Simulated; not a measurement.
# Li2O (111) on Ti(0001): work function and capacitance, part 3 of 3

Aim: how a film of Li2O (111) changes the work function of Ti(0001), and how thick it looks to a field.

Plane-wave DFT, PBEsol, built-in PAW.

So far, work function, upper face (eV): step 2 (the bare metal) 4.63; step 3 (25 atoms, units 1) 2.66; step 6 (34 atoms, units 2) 2.57; step 9 (43 atoms, units 3) 2.58.

## (11) Atoms held, 43 atoms, units 3, field -0.1 V/Å

File input.yaml:

```yaml
crystal:
  lattice:
    - [5.6583213037, 7.0e-10, 0.0]
    - [-2.8291606525, 4.9002499914, 0.0]
    - [0.0, 0.0, 34.353594013]
  atoms:
    - { symbol: Ti, position: [0.1666666667, 0.3333333333, 0.2619813227] }
    - { symbol: Ti, position: [0.1666666667, 0.8333333333, 0.2619813227] }
    - { symbol: Ti, position: [0.6666666667, 0.3333333333, 0.2619813227] }
    - { symbol: Ti, position: [0.6666666667, 0.8333333333, 0.2619813227] }
    - { symbol: Ti, position: [0.0, 0.0, 0.3324833921] }
    - { symbol: Ti, position: [0.0, 0.5, 0.3324833921] }
    - { symbol: Ti, position: [0.5, 0.0, 0.3324833921] }
    - { symbol: Ti, position: [0.5, 0.5, 0.3324833921] }
    - { symbol: Ti, position: [0.1666666667, 0.3333333333, 0.4056060559] }
    - { symbol: Ti, position: [0.1587516925, 0.8334730316, 0.4012603292] }
    - { symbol: Ti, position: [0.6747213391, 0.3412483075, 0.4012603292] }
    - { symbol: Ti, position: [0.6665269684, 0.8252786609, 0.4012603292] }
    - { symbol: Ti, position: [-0.0141812327, -0.0044259389, 0.470474128] }
    - { symbol: Ti, position: [0.0097552938, 0.5141812327, 0.470474128] }
    - { symbol: Ti, position: [0.5, 0.0, 0.4609091687] }
    - { symbol: Ti, position: [0.5044259389, 0.4902447062, 0.470474128] }
    - { symbol: Li, position: [0.1666666667, 0.3333333333, 0.547287114] }
    - { symbol: Li, position: [0.5, 0.0, 0.5445656031] }
    - { symbol: Li, position: [0.8333333333, 0.6666666667, 0.5472047805] }
    - { symbol: O, position: [0.1636902838, 0.6636780093, 0.5654309914] }
    - { symbol: O, position: [0.4999877256, 0.3363097162, 0.5654309914] }
    - { symbol: O, position: [0.8363219907, 1.22744e-05, 0.5654309914] }
    - { symbol: Li, position: [0.1695703952, -0.0001880623, 0.5839517628] }
    - { symbol: Li, position: [0.5001880623, 0.6697584575, 0.5839517628] }
    - { symbol: Li, position: [0.8302415425, 0.3304296048, 0.5839517628] }
    - { symbol: Li, position: [0.1649314639, 0.664866595, 0.6229802517] }
    - { symbol: Li, position: [0.4999351311, 0.3350685361, 0.6229802517] }
    - { symbol: Li, position: [0.835133405, 6.48689e-05, 0.6229802517] }
    - { symbol: O, position: [0.1671420543, -1.38699e-05, 0.6419265997] }
    - { symbol: O, position: [0.5000138699, 0.6671559242, 0.6419265997] }
    - { symbol: O, position: [0.8328440758, 0.3328579457, 0.6419265997] }
    - { symbol: Li, position: [0.1666666667, 0.3333333333, 0.6611109275] }
    - { symbol: Li, position: [0.5, 0.0, 0.6609041702] }
    - { symbol: Li, position: [0.8333333333, 0.6666666667, 0.6611067635] }
    - { symbol: Li, position: [0.1670361517, -7.1296e-06, 0.6994216434] }
    - { symbol: Li, position: [0.5000071296, 0.6670432813, 0.6994216434] }
    - { symbol: Li, position: [0.8329567187, 0.3329638483, 0.6994216434] }
    - { symbol: O, position: [0.1666666667, 0.3333333333, 0.7188302676] }
    - { symbol: O, position: [0.5, 0.0, 0.7188498864] }
    - { symbol: O, position: [0.8333333333, 0.6666666667, 0.7188295908] }
    - { symbol: Li, position: [0.1665767522, 0.66657707, 0.7366449466] }
    - { symbol: Li, position: [0.5000003179, 0.3334232478, 0.7366449466] }
    - { symbol: Li, position: [0.83342293, -3.179e-07, 0.7366449466] }
kpoints:
  mp_grid: { grid: [6, 6, 1] }
hamiltonian:
  xc: pbesol
scf:
  occupations: { method: fermi_dirac, width: 0.1 }
  convergence: { dr2_threshold: 1.0e-10 }
efield:
  axis: 3
  dipole_correction: true
  ramp_position: 0.97
  ramp_width: 0.06
  amplitude: -0.1
output:
  write_potential: true
  write_density: true
  volumetric_format: npy
```

Command:

```sh
$ dft run input.yaml --threads 4 --pin off --max-ram 12288MiB --backend cpu --events-out ev --progress --plain --runs-dir out
```

Run time: 5.3 min. Hardware: 4 threads of Arm Neoverse V1, shared host; peak memory 4 GiB.

The dipole is 0.0439 e·Å.

## (12) Work function against thickness

This step: plane-wave DFT, PBEsol, built-in PAW; work function against the film's thickness.

The runs are now put side by side.

Table of work function, upper face by units of the film:

```csv
units of the film,"work function, upper face (eV)"
0.00,4.63
1.00,2.66
2.00,2.57
3.00,2.58
```

The dipole along the normal by units of the film:

```csv
units of the film,dipole along the normal (e·Å)
0.00,-0.00148
1.00,0.300
2.00,0.314
3.00,0.313
```

## (13) The same run with other settings

This step: plane-wave DFT, PBEsol, built-in PAW.

System of this step: 1 unit of Li2O (111) on Ti(0001). The cell holds 25 atoms: 16 Ti, 6 Li and 3 O. Cell: a = 5.658 Å, b = 5.658 Å, c = 29.019 Å, α = 90.0°, β = 90.0°, γ = 120.0°. Regions: metal, 16 atoms (16 Ti); film, 9 atoms (6 Li and 3 O). Vacuum lies along c. The cell carries charge +10.

An input spoilt on purpose, to show how the run answers: it repeats the earlier run at 0.1 V/Å, 1 unit with total_charge to 10, and scf.max_iter set to 50.

File input.yaml:

```yaml
crystal:
  lattice:
    - [5.6583213037, 7.0e-10, 0.0]
    - [-2.8291606525, 4.9002499914, 0.0]
    - [0.0, 0.0, 29.0188775256]
  atoms:
    - { symbol: Ti, position: [0.1666666667, 0.3333333333, 0.3101429403] }
    - { symbol: Ti, position: [0.1666666667, 0.8333333333, 0.3101429403] }
    - { symbol: Ti, position: [0.6666666667, 0.3333333333, 0.3101429403] }
    - { symbol: Ti, position: [0.6666666667, 0.8333333333, 0.3101429403] }
    - { symbol: Ti, position: [0.0, 0.0, 0.3936058332] }
    - { symbol: Ti, position: [0.0, 0.5, 0.3936058332] }
    - { symbol: Ti, position: [0.5, 0.0, 0.3936058332] }
    - { symbol: Ti, position: [0.5, 0.5, 0.3936058332] }
    - { symbol: Ti, position: [0.1666666667, 0.3333333333, 0.4803602882] }
    - { symbol: Ti, position: [0.1579006399, 0.8332696063, 0.474927338] }
    - { symbol: Ti, position: [0.6753689664, 0.3420993601, 0.474927338] }
    - { symbol: Ti, position: [0.6667303937, 0.8246310336, 0.474927338] }
    - { symbol: Ti, position: [-0.016039697, -0.0047768781, 0.5575024259] }
    - { symbol: Ti, position: [0.0112628189, 0.516039697, 0.5575024259] }
    - { symbol: Ti, position: [0.5, 0.0, 0.544946023] }
    - { symbol: Ti, position: [0.5047768781, 0.4887371811, 0.5575024259] }
    - { symbol: Li, position: [0.1666666667, 0.3333333333, 0.6465617704] }
    - { symbol: Li, position: [0.5, 0.0, 0.6423928027] }
    - { symbol: Li, position: [0.8333333333, 0.6666666667, 0.6465895018] }
    - { symbol: O, position: [0.1632743019, 0.6631760833, 0.6679157857] }
    - { symbol: O, position: [0.4999017813, 0.3367256981, 0.6679157857] }
    - { symbol: O, position: [0.8368239167, 9.82187e-05, 0.6679157857] }
    - { symbol: Li, position: [0.1709914055, -6.51103e-05, 0.6882072125] }
    - { symbol: Li, position: [0.5000651103, 0.6710565158, 0.6882072125] }
    - { symbol: Li, position: [0.8289434842, 0.3290085945, 0.6882072125] }
kpoints:
  mp_grid: { grid: [6, 6, 1] }
hamiltonian:
  xc: pbesol
scf:
  occupations: { method: fermi_dirac, width: 0.1 }
  convergence: { dr2_threshold: 1.0e-10 }
  max_iter: 50
efield:
  axis: 3
  dipole_correction: true
  ramp_position: 0.9632
  ramp_width: 0.0609
  amplitude: 0.1
output:
  write_potential: true
  write_density: true
  volumetric_format: npy
total_charge: 10
```

Elapsed: 0.03 s, on 4 threads; peak memory 0.031 GiB.

The program refused the input before any cycle.

The program's message: “Error: efield: with total_charge ≠ 0 without external_charges — the saw-weighted dipole of a charged cell depends on the ramp position (the isolated-slab reference a dipole correction restores does no …”

The fault put into the input: a net charge in a cell with a dipole correction and no gate.

## (14) Varying the input

An input spoilt on purpose, to show how the run answers: it repeats the earlier run at 0.1 V/Å, 1 unit with efield.axis from 3 to 2, and scf.max_iter set to 60.

input.yaml: that of step 13 with these lines changed.

```diff
@@ -38,5 +38,5 @@
   convergence: { dr2_threshold: 1.0e-10 }
-  max_iter: 50
+  max_iter: 60
 efield:
-  axis: 3
+  axis: 2
   dipole_correction: true
@@ -49,2 +49 @@
   volumetric_format: npy
-total_charge: 10
```

Run time: 0.54 s. Hardware: 4 threads; peak memory 1.3 GiB.

The input was rejected at the start.

The program's message: “Error: efield: ion 4 (Ti) at fractional coordinate 0.0000 along the field axis lies inside the sawtooth ramp with 2 of the planes that the density is read on at each end, [0.9132, 0.0741] — the ramp m …”

The fault put into the input: the field along an axis without vacuum.

## (15) Summary of results

```json
{
  "work function of the strained metal": "4.63 eV",
  "work function with 1 unit": "2.66 eV",
  "work function with 2 units": "2.57 eV",
  "work function with 3 units": "2.58 eV"
}
```

What this shows: The thickest film changes the work function by -2.05 eV, to 2.58 eV; no ε of the film was obtained. The change is set by the first layers and then levels off. A fall is what compression of the metal's electron tail, or electrons passing from film to metal, would give. In some field runs the program warns of electrons in the vacuum, so the response of those films is left out. Film thickness counts from the metal's top layer to the film's top atom, and the fit includes the thinnest film, which has no interior. There is no dispersion term, so a weakly bound film may sit too far out, which weakens the change of the work function. The metal is strained by -4.1 % against its tabulated lattice to fit the film, and one registry was run.

[Logs are printed without paths, hosts, clocks, repeated set-up lines and the standing remarks that a program may print on its own settings, such as how far it seeks lower states.]

[Hosts, paths, dates, database ids (printed as entryN), source tags and the programs' standing remarks are cut or masked in the printed files.]

[Maps of the electrostatic potential energy from the program leave out the sawtooth potential of an applied field or a dipole correction, so their vacuum need not be flat; planar profiles and work functions include it.]
